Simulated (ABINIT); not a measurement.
Entries from a set of simulations; values are calculated unless marked as measured.

```
! title: MgSiSe3 (Pm-3m): zone-centre phonons
! method: DFT LDA, scalar-relativistic, plane waves, HGH norm-conserving pseudopotentials
! program: ABINIT 10.8.3
! settings of one run: cutoff 38 Ha, 6×6×6 k-mesh, ecutsm 3 Ha, nonlocal form spherical harmonics, methfessel-paxton occupations, smearing width 0.01 Ha, q point (0, 0, 0), tolvrs 1.00e-10
! notes: The structure was built from a prototype and need not be the compound’s stable phase. The program’s warnings: Pseudopotential file pspxc: 1, not equal TO input ixc: 7 
. The HGH files keep few electrons and have no core correction, which is cheap but rough for Mg. In a metal the frequencies hang on the k mesh and the smearing, most of all near Kohn anomalies.
! space group after relaxation: Pm-3m
! volume per atom: 21.6 Å³
! highest optical zone-centre mode (no LO-TO term): 258.9 cm⁻¹
! lowest optical zone-centre mode: -141.6 cm⁻¹
! imaginary optical modes at the zone centre (no q mesh in this session): yes
CELL_PARAMETERS angstrom
4.75887 0.00000 0.00000
0.00000 4.75887 0.00000
0.00000 0.00000 4.75887
ATOMIC_POSITIONS crystal
Mg 0.00000 0.00000 0.00000
Si 0.50000 0.50000 0.50000
Se 0.50000 0.50000 0.00000
Se 0.50000 0.00000 0.50000
Se 0.00000 0.50000 0.50000
```

Measured cost of this study's runs, whether or not they are used above (ABINIT, LDA, MgSiSe3, 5 atoms), on shared hosts:

| run | k-mesh | cutoff | hardware | runs | wall time |
| --- | --- | --- | --- | --- | --- |
| single point | 4×4×4 | 38 Ha | 4 MPI ranks of Arm Neoverse N1 | 1 | 20 s |
| relax cell and atoms | 4×4×4 | 30.4 Ha | 4 MPI ranks of Arm Neoverse N1 | 1 | 93 s |
| relax cell and atoms | 6×6×6 | 38 Ha | 4 MPI ranks of Arm Neoverse N1 | 1 | 2.6 min |
| single point | 6×6×6 | 38 Ha | 4 MPI ranks of Arm Neoverse N1 | 1 | 46 s |
| zone-centre linear response | 6×6×6 | 38 Ha | 4 MPI ranks of Arm Neoverse N1 | 1 | 6.9 min |
| zone-centre analysis | 6×6×6 | 38 Ha | 1 thread of Arm Neoverse N1 | 2 | 0.53 to 0.58 s each |

Each time is that of one step. Some steps read the files of earlier runs, which need not all be listed here.

[Host names and launcher messages were left out of these logs when they were recorded.]

[Logs are printed without paths, hosts, clocks, repeated set-up lines and the standing remarks that a program may print on its own settings, such as how far it seeks lower states.]

[Hosts, paths, dates, database ids (printed as entryN), source tags and the programs' standing remarks are cut or masked in the printed files.]
